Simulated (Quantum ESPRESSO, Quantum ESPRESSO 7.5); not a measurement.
## 2H-MoSe2 on 2H-MoS2, AA' stacking: a series in the field along the normal

Aim: how the results for 2H-MoSe2 on 2H-MoS2, AA' stacking change with the field along the normal.

Program: Quantum ESPRESSO 7.5. Level of theory: plane-wave DFT, PBE, GBRV ultrasoft pseudopotentials (geometry by pw.x at PBE-D3(BJ), GBRV ultrasoft). Results are calculated unless marked as measured.

## 1. Starting point

The cell holds 6 atoms: 2 S, 2 Mo and 2 Se. Its edges and angles: a = 3.250 Å, b = 3.250 Å, c = 26.994 Å, α = 90.0°, β = 90.0°, γ = 120.0°. Vacuum lies along c.

Set-up: Cell and atoms are relaxed without a field with a D3(BJ) correction and then held. Sawtooth field with dipole correction, 17 Å of vacuum in the starting cell, Fermi-Dirac smearing of 0.002 Ry; bands along a path at each field.

Members -0.05, 0.1, -0.1, 0.2, -0.2, 0.3 and -0.3 took the same steps and show in the table alone.

## 2. Variable-cell relaxation of the reference

What the set-up leaves free in this member is relaxed.

ref.relax.in reads:

```
&control
  prefix = 'ref.relax'
  outdir = './out'
  pseudo_dir = './pseudo'
  nstep = 80
  forc_conv_thr = 0.0004
  calculation = 'vc-relax'
  etot_conv_thr = 1e-06
/
&system
  ibrav = 0
  nat = 6
  ntyp = 3
  ecutwfc = 50
  ecutrho = 250
  vdw_corr = 'grimme-d3'
  dftd3_version = 4
  occupations = 'smearing'
  smearing = 'fd'
  degauss = 0.004
/
&electrons
  conv_thr = 1e-09
  mixing_beta = 0.4
  electron_maxstep = 120
  mixing_mode = 'plain'
/
&ions
/
&cell
  cell_dofree = '2Dxy'
  press_conv_thr = 0.3
/
ATOMIC_SPECIES
  S   32.0600  s_pbe_v1.4.uspp.F.UPF
  Mo  95.9500  mo_pbe_v1.uspp.F.UPF
  Se  78.9710  se_pbe_v1.uspp.F.UPF
CELL_PARAMETERS angstrom
  3.25000000000000 0.00000000000000 0.00000000000000
  -1.62500000000000 2.81458256229943 0.00000000000000
  0.00000000000000 0.00000000000000 26.99366141154990
ATOMIC_POSITIONS crystal
  S   0.333333333300 0.666666666700 0.314888738893
  Mo  0.000000000000 0.000000000000 0.375321402848
  S   0.333333333300 0.666666666700 0.435754066804
  Se  0.000000000000 0.000000000000 0.554300415563
  Mo  0.333333333300 0.666666666700 0.619705838335
  Se  0.000000000000 0.000000000000 0.685111261107
K_POINTS automatic
  12 12 1 0 0 0
```

The run is started by

```sh
$ OMP_NUM_THREADS=1 mpirun -n 4 pw.x -nk 4 -in ref.relax.in > ref.relax.out
```

The log of the run:

```text
Program PWSCF v.7.5 starts
[citation notice left out]

     Parallel version (MPI & OpenMP), running on       4 processor cores
     Number of MPI processes:                 4
     Threads/MPI process:                     1

     MPI processes distributed on     1 nodes
[...]
Current dimensions of program PWSCF are:
     Max number of different atomic species (ntypx) = 10
     Max number of k-points (npk) =  40000
     Max angular momentum in pseudopotentials (lmaxx) =  4
     Message from routine setup:
     using ibrav=0 with symmetry is DISCOURAGED, use correct ibrav instead

     K-points division:     npool     =       4
     Subspace diagonalization in iterative solution of the eigenvalue problem:
     a serial algorithm will be used

     G-vector sticks info
     --------------------
     sticks:   dense  smooth     PW     G-vecs:    dense   smooth      PW
     Sum         649     511    163               111377    79471   13139

     Using Slab Decomposition

     bravais-lattice index     =            0
     lattice parameter (alat)  =       6.1416  a.u.
     unit-cell volume          =    1666.3098 (a.u.)^3
     number of atoms/cell      =            6
     number of atomic types    =            3
     number of electrons       =        52.00
     number of Kohn-Sham states=           31
     kinetic-energy cutoff     =      50.0000  Ry
     charge density cutoff     =     250.0000  Ry
     scf convergence threshold =      1.0E-09
     mixing beta               =       0.4000
     number of iterations used =            8  plain     mixing
     energy convergence thresh.=      1.0E-06
     force convergence thresh. =      4.0E-04
     press convergence thresh. =      3.0E-01
     Exchange-correlation= SLA  PW   PBE  PBE
                           (   1   4   3   4   0   0   0)
     nstep                     =           80

     celldm(1)=   6.141610  celldm(2)=   0.000000  celldm(3)=   0.000000
     celldm(4)=   0.000000  celldm(5)=   0.000000  celldm(6)=   0.000000

     crystal axes: (cart. coord. in units of alat)
               a(1) = (   1.000000   0.000000   0.000000 )
               a(2) = (  -0.500000   0.866025   0.000000 )
               a(3) = (   0.000000   0.000000   8.305742 )

     reciprocal axes: (cart. coord. in units 2 pi/alat)
               b(1) = (  1.000000  0.577350 -0.000000 )
               b(2) = (  0.000000  1.154701  0.000000 )
               b(3) = (  0.000000 -0.000000  0.120399 )

     PseudoPot. # 1 for S  read from file:
     ./pseudo/s_pbe_v1.4.uspp.F.UPF
     Pseudo is Ultrasoft + core correction, Zval =  6.0
     Generated by new atomic code, or converted to UPF format
     Using radial grid of  907 points,  6 beta functions with:
                l(1) =   0
                l(2) =   0
                l(3) =   1
                l(4) =   1
                l(5) =   2
                l(6) =   2
     Q(r) pseudized with  8 coefficients,  rinner =    1.300   1.300   1.300
                                                       1.300   1.300

     PseudoPot. # 2 for Mo read from file:
     ./pseudo/mo_pbe_v1.uspp.F.UPF
     Pseudo is Ultrasoft + core correction, Zval = 14.0
     Generated by new atomic code, or converted to UPF format
     Using radial grid of  889 points,  6 beta functions with:
                l(1) =   0
                l(2) =   0
                l(3) =   1
                l(4) =   1
                l(5) =   2
                l(6) =   2
     Q(r) pseudized with  6 coefficients,  rinner =    1.000   1.000   1.000
                                                       1.000   1.000

     PseudoPot. # 3 for Se read from file:
     ./pseudo/se_pbe_v1.uspp.F.UPF
     Pseudo is Ultrasoft + core correction, Zval =  6.0
     Generated by new atomic code, or converted to UPF format
     Using radial grid of  877 points,  6 beta functions with:
                l(1) =   0
                l(2) =   0
                l(3) =   1
                l(4) =   1
                l(5) =   2
                l(6) =   2
     Q(r) pseudized with  8 coefficients,  rinner =    1.300   1.300   1.300
                                                       1.300   1.300

     atomic species   valence    mass     pseudopotential
     S                 6.00    32.06000     S ( 1.00)
     Mo               14.00    95.95000     Mo( 1.00)
     Se                6.00    78.97100     Se( 1.00)

      6 Sym. Ops. (no inversion) found

   Cartesian axes

     site n.     atom                  positions (alat units)
         1        S      tau(   1) = (  -0.0000000   0.5773503   2.6153846  )
         2        Mo     tau(   2) = (   0.0000000   0.0000000   3.1173227  )
         3        S      tau(   3) = (  -0.0000000   0.5773503   3.6192608  )
         4        Se     tau(   4) = (   0.0000000   0.0000000   4.6038762  )
         5        Mo     tau(   5) = (  -0.0000000   0.5773503   5.1471168  )
         6        Se     tau(   6) = (   0.0000000   0.0000000   5.6903574  )

     --------------------------------------------
     DFT-D3 Dispersion Correction (3-body terms):
     --------------------------------------------
       Reference C6 values for interpolation:

         atom   Coordination number   C6
         S          0.000           268.01
         S          0.995           261.99
         S          1.990           251.62
         Se         0.000           427.35
         Se         0.990           427.57
         Se         1.981           421.05
         Mo         0.000          1691.79
         Mo         1.942          1004.01
         Mo        11.056           674.22

       Values used:

         atom   Coordination number  R0_AB[au]  C6      C8
         S          3.445            3.128    251.62  12327.25
         Mo         9.348            3.547    674.22  77634.20
         S          3.520            3.128    251.62  12327.25
         Se         4.171            3.332    421.05  29958.36
         Mo         9.371            3.547    674.22  77634.20
         Se         4.093            3.332    421.05  29958.36

         Molecular C6 ( Ry / a.u.^6 ) =     15532.08

     number of k points=    19  Fermi-Dirac smearing, width (Ry)=  0.0040
                       cart. coord. in units 2pi/alat
        k(    1) = (   0.0000000   0.0000000   0.0000000), wk =   0.0138889
        k(    2) = (   0.0000000   0.0962250   0.0000000), wk =   0.0833333
        k(    3) = (   0.0000000   0.1924501   0.0000000), wk =   0.0833333
        k(    4) = (   0.0000000   0.2886751   0.0000000), wk =   0.0833333
[...]
negative rho (up, down):  2.841E-03 0.000E+00
          total   stress  (Ry/bohr**3)                   (kbar)     P=      -26.41
  -0.00012920  -0.00000000   0.00000000          -19.01       -0.00        0.00
  -0.00000000  -0.00012920   0.00000000           -0.00      -19.01        0.00
   0.00000000  -0.00000000  -0.00028029            0.00       -0.00      -41.23

     Energy error            =      1.2E-02 Ry
     Gradient error          =      3.9E-02 Ry/Bohr
     Cell gradient error     =      1.9E+01 kbar

     number of scf cycles    =   2
     number of bfgs steps    =   1

     enthalpy           old  =    -414.5618393783 Ry
     enthalpy           new  =    -414.5740469636 Ry

     CASE: enthalpy          _new < enthalpy          _old

     new trust radius        =       0.0670766219 bohr
     new conv_thr            =       0.0000000010 Ry

     new unit-cell volume =   1630.87990 a.u.^3 (   241.67147 Ang^3 )
     density =      2.84436 g/cm^3

CELL_PARAMETERS (angstrom)
   3.215262801   0.000000000   0.000000000
  -1.607631400   2.784499265   0.000000000
   0.000000000   0.000000000  26.993661412

ATOMIC_POSITIONS (crystal)
S                0.3333333333        0.6666666667        0.3173991054
Mo               0.0000000000        0.0000000000        0.3753678344
S                0.3333333333        0.6666666667        0.4333555340
Se              -0.0000000000       -0.0000000000        0.5560844868
Mo               0.3333333333        0.6666666667        0.6196654167
Se               0.0000000000        0.0000000000        0.6832093463

[...]
NEW-OLD atomic charge density approx. for the potential
     New effective cutoffs (rho, wfc):  255.00   51.07

     negative rho (up, down):  2.737E-03 0.000E+00

     total cpu time spent up to now is      149.1 secs

     per-process dynamical memory:   126.5 Mb

     Self-consistent Calculation

     iteration #  1     ecut=    50.00 Ry     beta= 0.40
     Davidson diagonalization with overlap
     ethr =  1.00E-06,  avg # of iterations =  8.1

     negative rho (up, down):  2.733E-03 0.000E+00

     total cpu time spent up to now is      157.5 secs

     total energy              =    -414.58008888 Ry
     estimated scf accuracy    <       0.00172845 Ry

[...]
iteration # 12     ecut=    50.00 Ry     beta= 0.40
[...]
negative rho (up, down):  2.721E-03 0.000E+00

[...]
End of self-consistent calculation

[...]
the Fermi energy is     2.7053 ev

!    total energy              =    -414.58079264 Ry
     estimated scf accuracy    <          8.4E-10 Ry
     smearing contrib. (-TS)   =      -0.00000101 Ry
     internal energy E=F+TS    =    -414.58079163 Ry

     The total energy is F=E-TS. E is the sum of the following terms:
     one-electron contribution =   -2899.76028129 Ry
     hartree contribution      =    1456.33643245 Ry
     xc contribution           =    -115.11191021 Ry
     ewald contribution        =    1144.11558234 Ry
     DFT-D3 Dispersion         =      -0.16061491 Ry

     convergence has been achieved in  12 iterations

     negative rho (up, down):  2.721E-03 0.000E+00

     Forces acting on atoms (cartesian axes, Ry/au):

     atom    1 type  1   force =     0.00000000    0.00000000    0.01336523
     atom    2 type  2   force =     0.00000000   -0.00000000    0.00127625
     atom    3 type  1   force =    -0.00000000    0.00000000   -0.01123332
     atom    4 type  3   force =     0.00000000    0.00000000    0.00847839
     atom    5 type  2   force =     0.00000000   -0.00000000   -0.00122010
     atom    6 type  3   force =    -0.00000000    0.00000000   -0.01066646

     Total force =     0.022217     Total SCF correction =     0.000143

     Computing stress (Cartesian axis) and pressure

     negative rho (up, down):  2.721E-03 0.000E+00
          total   stress  (Ry/bohr**3)                   (kbar)     P=       -8.57
  -0.00003273  -0.00000000   0.00000000           -4.81       -0.00        0.00
   0.00000000  -0.00003273   0.00000000            0.00       -4.81        0.00
   0.00000000   0.00000000  -0.00010933            0.00        0.00      -16.08

     Energy error            =      6.7E-03 Ry
     Gradient error          =      1.3E-02 Ry/Bohr
     Cell gradient error     =      4.8E+00 kbar

     number of scf cycles    =   3
     number of bfgs steps    =   2

     enthalpy           old  =    -414.5740469636 Ry
     enthalpy           new  =    -414.5807926384 Ry

     CASE: enthalpy          _new < enthalpy          _old

     new trust radius        =       0.0317691878 bohr
     new conv_thr            =       0.0000000003 Ry

     new unit-cell volume =   1623.68790 a.u.^3 (   240.60572 Ang^3 )
     density =      2.85696 g/cm^3

CELL_PARAMETERS (angstrom)
   3.208165491   0.000000000   0.000000000
  -1.604082746   2.778352815   0.000000000
   0.000000000   0.000000000  26.993661412

ATOMIC_POSITIONS (crystal)
S                0.3333333333        0.6666666667        0.3180219009
Mo              -0.0000000000       -0.0000000000        0.3754106892
S                0.3333333333        0.6666666667        0.4328056460
Se              -0.0000000000       -0.0000000000        0.5564963154
Mo               0.3333333333        0.6666666667        0.6196251140
Se               0.0000000000        0.0000000000        0.6827220582

[...]
NEW-OLD atomic charge density approx. for the potential
     New effective cutoffs (rho, wfc):  256.10   51.30

     negative rho (up, down):  2.679E-03 0.000E+00

     total cpu time spent up to now is      203.8 secs

     per-process dynamical memory:   126.5 Mb

[...]
!    total energy              =    -414.58146216 Ry
[...]
Total force =     0.002991     Total SCF correction =     0.000056
[...]
number of bfgs steps    =   3
[...]
new trust radius        =       0.0029596322 bohr
[...]
!    total energy              =    -414.58148228 Ry
[...]
Total force =     0.003042     Total SCF correction =     0.000020
[...]
number of bfgs steps    =   4
[...]
new trust radius        =       0.0032555954 bohr
[...]
!    total energy              =    -414.58150424 Ry
[...]
Total force =     0.003197     Total SCF correction =     0.000021
[...]
number of bfgs steps    =   5
[...]
new trust radius        =       0.0048833931 bohr
[...]
!    total energy              =    -414.58240800 Ry
[...]
Total force =     0.007304     Total SCF correction =     0.000015
[...]
number of bfgs steps    =  14
[...]
new trust radius        =       0.0951747650 bohr
[...]
!    total energy              =    -414.58261347 Ry
[...]
Total force =     0.005879     Total SCF correction =     0.000011
[...]
number of bfgs steps    =  15
[...]
new trust radius        =       0.0185772627 bohr
[...]
Self-consistent Calculation

     iteration #  1     ecut=    50.00 Ry     beta= 0.40
     Davidson diagonalization with overlap
     ethr =  1.00E-06,  avg # of iterations =  6.4

     Threshold (ethr) on eigenvalues was too large:
     Diagonalizing with lowered threshold

     Davidson diagonalization with overlap
     ethr =  5.09E-08,  avg # of iterations =  5.1

     negative rho (up, down):  2.732E-03 0.000E+00

     total cpu time spent up to now is      963.8 secs

     total energy              =    -414.58271504 Ry
     estimated scf accuracy    <       0.00004829 Ry

[...]
iteration #
[key lines of the parts left out:]
total energy              =    -414.58272993 Ry
the Fermi energy is     2.6015 ev
convergence has been achieved in  14 iterations
```

The job ended after 21 min (4 MPI ranks of Arm Neoverse V1, shared host; peak memory 1 GiB; 85 min of CPU time).

Relaxation path:

| step | energy less that of the first step (eV) | largest force (eV/Å) | volume (Å³) |
| --- | --- | --- | --- |
| 1 | 0.0000 | 1.5678 | 246.92 |
| 2 | -0.1661 | 1.0149 | 244.35 |
| 3 | -0.2579 | 0.3436 | 241.67 |
| 4 | -0.2670 | 0.0440 | 240.61 |
| 5 | -0.2673 | 0.0467 | 240.78 |
| 6 | -0.2676 | 0.0497 | 240.98 |
| 7 | -0.2680 | 0.0516 | 241.24 |
| 8 | -0.2684 | 0.0500 | 241.55 |
| 9 | -0.2689 | 0.0423 | 241.93 |
| 10 | -0.2695 | 0.0525 | 242.37 |
| 11 | -0.2702 | 0.0720 | 242.80 |
| 12 | -0.2713 | 0.0863 | 243.09 |
| 13 | -0.2731 | 0.0980 | 243.34 |
| 14 | -0.2760 | 0.1052 | 243.54 |
| 15 | -0.2798 | 0.1088 | 243.62 |
| 16 | -0.2826 | 0.0890 | 243.12 |
| 17 | -0.2842 | 0.0622 | 242.44 |
| 18 | -0.2850 | 0.0250 | 241.80 |
| 19 | -0.2850 | 0.0063 | 241.62 |
| 20 | -0.2850 | 0.0028 | 241.63 |
| 21 | -0.2846 | 0.0031 | 241.63 |

| cell as run | before | after | change |
| --- | --- | --- | --- |
| a (Å) | 3.250 | 3.215 | -1.1 % |
| b (Å) | 3.250 | 3.215 | -1.1 % |

The atoms that moved most (Å, along periodic axes as changes of fractional coordinates times the final cell, across vacuum about the mean position):

| atom | dx | dy | dz | length |
| --- | --- | --- | --- | --- |
| S1 | 0.000 | 0.000 | 0.247 | 0.247 |
| Se6 | 0.000 | 0.000 | -0.228 | 0.228 |
| Mo5 | 0.000 | 0.000 | -0.161 | 0.161 |
| Mo2 | 0.000 | 0.000 | 0.161 | 0.161 |
| Se4 | 0.000 | 0.000 | -0.094 | 0.094 |
| S3 | 0.000 | 0.000 | 0.075 | 0.075 |

Final coordinates:

```xyz
6
Lattice="3.2150 0.0000 0.0000 -1.6075 2.7842 0.0000 0.0000 0.0000 26.9937" Properties=species:S:1:pos:R:3
S     0.0000    1.8562    8.7467
Mo    0.0000    0.0000   10.2924
S     0.0000    1.8562   11.8381
Se    0.0000    0.0000   14.8686
Mo    0.0000    1.8562   16.5670
Se    0.0000    0.0000   18.2655
```

 The last row is no step: it is a fresh SCF in the final cell with a new plane-wave basis, +0 meV from the row before.

Read from the output:

- free energy: -5640.6858 eV
- Fermi energy: 2.672 eV

[end of part 1 of 4]

[Logs are printed without paths, hosts, clocks, repeated set-up lines and the standing remarks that a program may print on its own settings, such as how far it seeks lower states.]

[Hosts, paths, dates, database ids (printed as entryN), source tags and the programs' standing remarks are cut or masked in the printed files.]

[Maps of the electrostatic potential energy from the unnamed code leave out the sawtooth potential of an applied field or a dipole correction, so their vacuum need not be flat; planar profiles and work functions include it.]
